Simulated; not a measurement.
# Resistivity from frozen vibrations: Fe(100) with 4 thermally displaced layers, 2x2, part 2 of 3

Aim: the resistivity of Fe at 80 K from frozen thermal displacements between perfect leads. The measured value for the pure metal at this temperature is 0.693 µΩ cm (CRC Handbook of Chemistry and Physics, 84th ed., 2003, Electrical Resistivity of Pure Metals).

unnamed code; plane-wave DFT, PBE, PAW files, collinear spin; ballistic transport by layer matching (Landauer), zero bias; PAW set soft_1.

So far: Set-up; With 4 displaced layers.

## Step 2: With 4 displaced layers (continued)

Valence density in the ca plane at fractional y = 0.000, with atoms of Fe within 0.2 Å of it. It is the smooth field of the valence electrons, not physical close to the nuclei.

Values in e/Å³, 8 rows by 16 columns, each cell a mean:
```
 0  8  2  0  8  1  1 11  1  1  9  0  2  7  0  3
 0  0  0  0  0  0  0  0  0  0  0  0  0  0  0  0
 0  1  0  0  1  0  0  1  0  0  1  0  0  1  0  0
 0 13  3  1 14  1  1 14  1  2 15  0  3 12  0  5
 0  8  2  0  8  1  1  8  1  1  7  0  2  8  0  3
 0  0  0  0  0  0  0  0  0  0  0  0  0  0  0  0
 0  1  0  0  1  0  0  0  0  0  1  0  0  1  0  0
 0 13  3  1 14  1  1 11  1  1 13  1  3 12  0  5
```
Columns run along c (16.0 Å, from fractional 0.10 to 0.90 of the cell), rows up along a (5.7 Å). Atoms in or near the plane, at fractional coordinates: Fe at (0.18, 0.00), Fe at (0.18, 0.50), Fe at (0.32, 0.00), Fe at (0.32, 0.50), Fe at (0.46, 0.98), Fe at (0.46, 0.50), Fe at (0.61, 0.00), Fe at (0.61, 0.51), Fe at (0.75, 0.00), Fe at (0.75, 0.50), Fe at (0.89, 0.00), Fe at (0.89, 0.50).

Nearest the Fermi level spin up passes 7.47 of 7.97 channels of the lower lead and spin down 3.38 of 3.53.

## Step 3: With 8 displaced layers

Each atom of 8 layers is moved at random, by amounts drawn from a normal law 0.0406 Å wide in each direction from the Debye model (470 K) at 80 K. A fresh draw is used; the growth of the resistance with length is what counts.

System of this step: Fe(100) with 8 thermally displaced layers, 2x2. The cell holds 72 atoms: 72 Fe. Its edges and angles: a = 5.733 Å, b = 5.733 Å, c = 25.798 Å, α = 90.0°, β = 90.0°, γ = 90.0°. It derives from Fe. Regions: lead, 40 atoms (40 Fe); scattering region, 32 atoms (32 Fe). The structure is stacked along c, and the current runs across the ab planes.

The input, input.yaml:

```yaml
crystal:
  lattice:
    - [5.733, 0.0, 0.0]
    - [0.0, 5.733, 0.0]
    - [0.0, 0.0, 25.7985]
  atoms:
    - { symbol: Fe, position: [0.0, 0.0, 0.0277777778], spin: 3.0 }
    - { symbol: Fe, position: [0.0, 0.5, 0.0277777778], spin: 3.0 }
    - { symbol: Fe, position: [0.5, 0.0, 0.0277777778], spin: 3.0 }
    - { symbol: Fe, position: [0.5, 0.5, 0.0277777778], spin: 3.0 }
    - { symbol: Fe, position: [0.25, 0.25, 0.0833333333], spin: 3.0 }
    - { symbol: Fe, position: [0.25, 0.75, 0.0833333333], spin: 3.0 }
    - { symbol: Fe, position: [0.75, 0.25, 0.0833333333], spin: 3.0 }
    - { symbol: Fe, position: [0.75, 0.75, 0.0833333333], spin: 3.0 }
    - { symbol: Fe, position: [0.0, 0.0, 0.1388888889], spin: 3.0 }
    - { symbol: Fe, position: [0.0, 0.5, 0.1388888889], spin: 3.0 }
    - { symbol: Fe, position: [0.5, 0.0, 0.1388888889], spin: 3.0 }
    - { symbol: Fe, position: [0.5, 0.5, 0.1388888889], spin: 3.0 }
    - { symbol: Fe, position: [0.25, 0.25, 0.1944444444], spin: 3.0 }
    - { symbol: Fe, position: [0.25, 0.75, 0.1944444444], spin: 3.0 }
    - { symbol: Fe, position: [0.75, 0.25, 0.1944444444], spin: 3.0 }
    - { symbol: Fe, position: [0.75, 0.75, 0.1944444444], spin: 3.0 }
    - { symbol: Fe, position: [0.0, 0.0, 0.25], spin: 3.0 }
    - { symbol: Fe, position: [0.0, 0.5, 0.25], spin: 3.0 }
    - { symbol: Fe, position: [0.5, 0.0, 0.25], spin: 3.0 }
    - { symbol: Fe, position: [0.5, 0.5, 0.25], spin: 3.0 }
    - { symbol: Fe, position: [0.2627545119, 0.2593101587, 0.3061177872], spin: 3.0 }
    - { symbol: Fe, position: [0.241445817, 0.7499684674, 0.3065883234], spin: 3.0 }
    - { symbol: Fe, position: [0.740879161, 0.2527972311, 0.3062318181], spin: 3.0 }
    - { symbol: Fe, position: [0.7549275718, 0.7416171434, 0.3045145636], spin: 3.0 }
    - { symbol: Fe, position: [0.996910296, 0.9917184927, 0.3638474885], spin: 3.0 }
    - { symbol: Fe, position: [0.9964892446, 0.5023289109, 0.3607043242], spin: 3.0 }
    - { symbol: Fe, position: [0.5112100537, 0.0093473768, 0.3621075029], spin: 3.0 }
    - { symbol: Fe, position: [0.4844004501, 0.5003683344, 0.3621866877], spin: 3.0 }
    - { symbol: Fe, position: [0.2571074556, 0.2456255827, 0.419533059], spin: 3.0 }
    - { symbol: Fe, position: [0.2406521278, 0.7453167719, 0.4181376894], spin: 3.0 }
    - { symbol: Fe, position: [0.7503472777, 0.2641757581, 0.4169632455], spin: 3.0 }
    - { symbol: Fe, position: [0.7455173594, 0.7473270731, 0.4149500732], spin: 3.0 }
    - { symbol: Fe, position: [0.9909547783, 0.0044629414, 0.4731365136], spin: 3.0 }
    - { symbol: Fe, position: [0.0091647126, 0.4946578362, 0.4748795298], spin: 3.0 }
    - { symbol: Fe, position: [0.4979654646, 0.0111458817, 0.4715413626], spin: 3.0 }
    - { symbol: Fe, position: [0.4947932122, 0.5017683331, 0.4738449065], spin: 3.0 }
    - { symbol: Fe, position: [0.2511398528, 0.2458548014, 0.5256677679], spin: 3.0 }
    - { symbol: Fe, position: [0.2400780638, 0.753558698, 0.5293347965], spin: 3.0 }
    - { symbol: Fe, position: [0.7488368912, 0.2423941307, 0.5291512496], spin: 3.0 }
    - { symbol: Fe, position: [0.7409355663, 0.7449518986, 0.5287547644], spin: 3.0 }
    - { symbol: Fe, position: [0.9840703281, 0.0027352688, 0.5824182947], spin: 3.0 }
    - { symbol: Fe, position: [0.0007736358, 0.4994640779, 0.5836513001], spin: 3.0 }
    - { symbol: Fe, position: [0.5049143277, 0.9946311896, 0.5855688254], spin: 3.0 }
    - { symbol: Fe, position: [0.5051403156, 0.5059731294, 0.5851658999], spin: 3.0 }
    - { symbol: Fe, position: [0.2555756599, 0.255975579, 0.6390078129], spin: 3.0 }
    - { symbol: Fe, position: [0.2398992829, 0.7490439604, 0.6376782867], spin: 3.0 }
    - { symbol: Fe, position: [0.7399278277, 0.2518296933, 0.6379944456], spin: 3.0 }
    - { symbol: Fe, position: [0.7427095922, 0.7426161677, 0.6393111632], spin: 3.0 }
    - { symbol: Fe, position: [0.0025391858, 0.0093622186, 0.6944225539], spin: 3.0 }
    - { symbol: Fe, position: [0.0073756108, 0.5099272076, 0.6962538876], spin: 3.0 }
    - { symbol: Fe, position: [0.4832550439, 0.0086983558, 0.6949787354], spin: 3.0 }
    - { symbol: Fe, position: [0.5030000511, 0.5026280711, 0.6950465989], spin: 3.0 }
    - { symbol: Fe, position: [0.25, 0.25, 0.75], spin: 3.0 }
    - { symbol: Fe, position: [0.25, 0.75, 0.75], spin: 3.0 }
    - { symbol: Fe, position: [0.75, 0.25, 0.75], spin: 3.0 }
    - { symbol: Fe, position: [0.75, 0.75, 0.75], spin: 3.0 }
    - { symbol: Fe, position: [0.0, 0.0, 0.8055555556], spin: 3.0 }
    - { symbol: Fe, position: [0.0, 0.5, 0.8055555556], spin: 3.0 }
    - { symbol: Fe, position: [0.5, 0.0, 0.8055555556], spin: 3.0 }
    - { symbol: Fe, position: [0.5, 0.5, 0.8055555556], spin: 3.0 }
    - { symbol: Fe, position: [0.25, 0.25, 0.8611111111], spin: 3.0 }
    - { symbol: Fe, position: [0.25, 0.75, 0.8611111111], spin: 3.0 }
    - { symbol: Fe, position: [0.75, 0.25, 0.8611111111], spin: 3.0 }
    - { symbol: Fe, position: [0.75, 0.75, 0.8611111111], spin: 3.0 }
    - { symbol: Fe, position: [0.0, 0.0, 0.9166666667], spin: 3.0 }
    - { symbol: Fe, position: [0.0, 0.5, 0.9166666667], spin: 3.0 }
    - { symbol: Fe, position: [0.5, 0.0, 0.9166666667], spin: 3.0 }
    - { symbol: Fe, position: [0.5, 0.5, 0.9166666667], spin: 3.0 }
    - { symbol: Fe, position: [0.25, 0.25, 0.9722222222], spin: 3.0 }
    - { symbol: Fe, position: [0.25, 0.75, 0.9722222222], spin: 3.0 }
    - { symbol: Fe, position: [0.75, 0.25, 0.9722222222], spin: 3.0 }
    - { symbol: Fe, position: [0.75, 0.75, 0.9722222222], spin: 3.0 }
magnetization:
  spin_polarized: true
kpoints:
  mp_grid: { grid: [4, 4, 1] }
hamiltonian:
  xc: pbe
  pseudopotentials: { kind: paw, paw: { folder: soft_1 } }
scf:
  occupations: { method: fermi_dirac, width: 0.1 }
output:
  transmission: { leads: [[0, 4]], kmesh: [8, 8], e_range: [-0.05, 0.05], de: 0.05 }
  write_potential: true
  write_density: true
  volumetric_format: npy
```

Launch:

```
dft run input.yaml --threads 4 --pin off --max-ram 15360MiB --backend cpu --events-out ev --progress --plain --runs-dir out
```

Numbers of over 12 decimals in the logs are rounded to 6 here.

Output:

```text
[...]
Crystal: 72 atoms, lattice volume = 847.927 Å³
Basis set: ecut = 420 eV, 16651 PW (Γ)
Bands: 821, of which v1, the nominal top of the filled ones, is band 576 counted from 1 (575 counted from 0)
Symmetry: 1 space group operations
[...]
k-points: 10 of 16 (time reversal used)
[...]
Starting moments: Σ|m| = 216 μB on 72 of 72 sites
[...]
SCF iter   1: F=—  HF=-322596.202328 eV  |F-HF|=—  |Δ(HF+E_count)|=         —  Δρ=1.15e-1 (↑1.15e-1 ↓4.42e-2)  dr2=8.57e1  dr2_m=3.15e1  M=155.706 μB ∫|m|=158.578 μB  β_m=0.30  ethr=3.10e-3  ⟨swp⟩=5.0  Hψ=55532  notcnv=0  defer=582
[...]
SCF iter  17: F=-322594.897527 eV  HF=-322594.897527 eV  |F-HF|=4.58e-8  |Δ(HF+E_count)|=   2.33e-9  Δρ=9.60e-7 (↑8.61e-7 ↓9.60e-7)  dr2=4.62e-8  dr2_m=1.88e-10  M=160.087 μB ∫|m|=169.399 μB  ethr=2.83e-12  ⟨swp⟩=7.6  Hψ=67361  notcnv=0
SCF 1 converged in 17 iterations: F = -322594.897527 eV  dr2 = 4.62e-8
[...]
transmission: 226 of 2244 steps passed
transmission: 452 of 2244 steps passed
[...]
transmission: 2244 of 2244 steps passed
[...]
SCF converged after 17 iterations
Magnetization: 160.0866 μB (656.0433 up, 495.9567 down)
Absolute magnetization: 169.4104 μB (∫|ρ↑−ρ↓|, with the PAW one-centre terms)
[...]
Per-site moments (μB) at R_I (Å): [(2.278999, 1.024016), (2.280126, 1.024016), (2.280188, 1.024016), (2.278886, 1.024016), (2.279295, 1.024016), (2.278470, 1.024016), (2.278776, 1.024016), (2.280106, 1.024016), (2.283177, 1.024016), (2.277065, 1.024016), (2.281060, 1.024016), (2.272773, 1.024016), (2.276451, 1.024016), (2.277721, 1.024016), (2.278691, 1.024016), (2.282786, 1.024016), (2.341224, 1.018971), (2.257230,  [...]
Free energy (F): -322594.897527 eV
[...]
Internal energy: -322592.636982 eV  (E = F + TS)
E sigma→0 (E₀):  -322593.767254 eV
Entropy (-TS):   -2.260545 eV (-31.396 meV/atom)
Fermi energy:    17.621782 eV
[...]
--- Band table (eV; the first three rows and the last of 20) ---
  k-point 0 ↑: bands = [... 572 lower, 16.7046, 16.7121, 16.7143, 16.7156, 16.7184, 16.7197, 16.7208, 16.7245, ... 241 higher]
  k-point 1 ↑: bands = [... 572 lower, 16.6345, 16.6419, 16.6467, 16.6850, 16.6887, 16.6929, 16.6998, 16.7037, ... 241 higher]
  k-point 2 ↑: bands = [... 572 lower, 16.6235, 16.6292, 16.6602, 16.6636, 16.6722, 16.6734, 16.6743, 16.6786, ... 241 higher]
  k-point 9 ↓: bands = [... 572 lower, 19.2141, 19.2163, 19.2186, 19.2227, 19.2267, 19.2296, 19.2332, 19.2395, ... 241 higher]
--- Transmission ---
  basis      : 293 plane waves across, 33 finite elements along
  points     : 34, standing for a mesh of 8 x 8
[...]
channels       : 7.968750e0 up, 3.593750e0 down
[...]
junction   : crystal 0 to crystal 0, 1.43 to 24.37 Å
    transmission   : 7.210932e0 up, 3.227047e0 down
[...]
```

Elapsed: 41 min, on 4 threads of Intel Xeon Platinum 8259CL at 2.50GHz (Skylake/Cascade Lake), shared host; peak memory 9.6 GiB.

This step gave:

- free energy: -322594.8975 eV
- energy at zero smearing: -322593.7673 eV
- Fermi energy: 17.62 eV
- magnetization: 160.1 μB
- absolute magnetization: 169.4 μB
- transmission, spin up: 7.211
- transmission, spin down: 3.227
- open channels, spin down: 3.594
- step of the lead's potential: 1.9 meV

Per spin. The transmission, zone mean by energy, zero at the Fermi level:

```
energy (eV)  T up  T down
    -0.0500  7.08    3.35
     0.0000  7.21    3.23
     0.0500  6.84    3.12
```

Nearest the Fermi level spin up passes 7.21 of 7.97 channels of the lower lead and spin down 3.23 of 3.59.

(Part 2 of 3 ends here.)

[Logs are printed without paths, hosts, clocks, repeated set-up lines and the standing remarks that a program may print on its own settings, such as how far it seeks lower states.]

[Hosts, paths, dates, database ids (printed as entryN), source tags and the programs' standing remarks are cut or masked in the printed files.]
